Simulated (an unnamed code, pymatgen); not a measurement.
# Powder pattern of HRu2C

Space group R-3m (no. 166), a = 3.1261 Å, c = 13.1351 Å.

| site | atom | x | y | z |
| --- | --- | --- | --- | --- |
| 6c | Ru | 1/3 | 2/3 | 0.9116 |
| 3b | C | 2/3 | 1/3 | 5/6 |
| 3a | H | 0 | 0 | 0 |

A made-up structure: cell and coordinates come from a PBE relaxation of a made-up starting structure.

Give the powder pattern for Cu Kα1 X-rays, λ = 1.54056 Å, 2θ from 10° to 90° (lines of intensity 1 or more; no thermal factor).

```
2θ (°)   d (Å)      I     hkl
20.265  4.3784    3.5     003
35.847  2.5030  100.0     012
41.202  2.1892   21.9     006
43.277  2.0889   72.1     104
59.050  1.5631   28.1     110
59.929  1.5422    1.6     107
66.553  1.4039   18.2     018
71.042  1.3258   13.4     202
74.533  1.2721   22.6     116
75.975  1.2515   12.8     024
81.356  1.1818    8.4  1 0 10
89.451  1.0946    2.6  0 0 12
89.664  1.0925    1.1  0 1 11
```

The strongest lines are 012 at 35.85°, 104 at 43.28° and 110 at 59.05°. Calculated with pymatgen: kinematic powder X-ray diffraction, neutral independent atoms without anomalous dispersion, Lorentz-polarisation factor of an unpolarised beam without monochromator. In this Laue class inequivalent planes fall at the same angle; a line is named by one strong member, which may differ between radiations.

Intensity goes as |F|² × multiplicity × Lorentz-polarisation factor, with F = Σ f exp(−B s²) × Σ exp 2πi(hx + ky + lz) over the elements, s = sin θ/λ (f in electrons):

| hkl | s (Å⁻¹) | Ru: f·T × phase sum | C: f·T × phase sum | H: f·T × phase sum | abs F | m | LP | I |
| --- | --- | --- | --- | --- | --- | --- | --- | --- |
| 012 | 0.200 | 34.99 × (-5.99) | 3.57 × (3.00) | 0.48 × (3.00) | 197.3 | 6 | 18.4 | 100.0 |
| 018 | 0.356 | 27.76 × (5.81) | 2.13 × (3.00) | 0.17 × (3.00) | 168.2 | 6 | 4.6 | 18.2 |
| 0 0 12 | 0.457 | 23.94 × (5.57) | 1.79 × (3.00) | 0.09 × (3.00) | 139.1 | 2 | 2.8 | 2.6 |

For 012, |F| is 89 % of what all atoms in phase would give; for 0 0 12 it is 93 %.

Measured cost of the runs behind these results (HRu2C), all on 4 threads of Arm Neoverse V1, shared host:

| program | run | level | atoms | k-mesh | cutoff | wall time |
| --- | --- | --- | --- | --- | --- | --- |
| pymatgen | X-ray powder pattern | – | – | – | – | 1.6 s |
| unnamed code | cell relaxation | PBE | 4 | 11×11×11 | 420 eV | 16 s |

[Logs are printed without paths, hosts, clocks, repeated set-up lines and the standing remarks that a program may print on its own settings, such as how far it seeks lower states.]

[A formula made up here can match a known compound.]
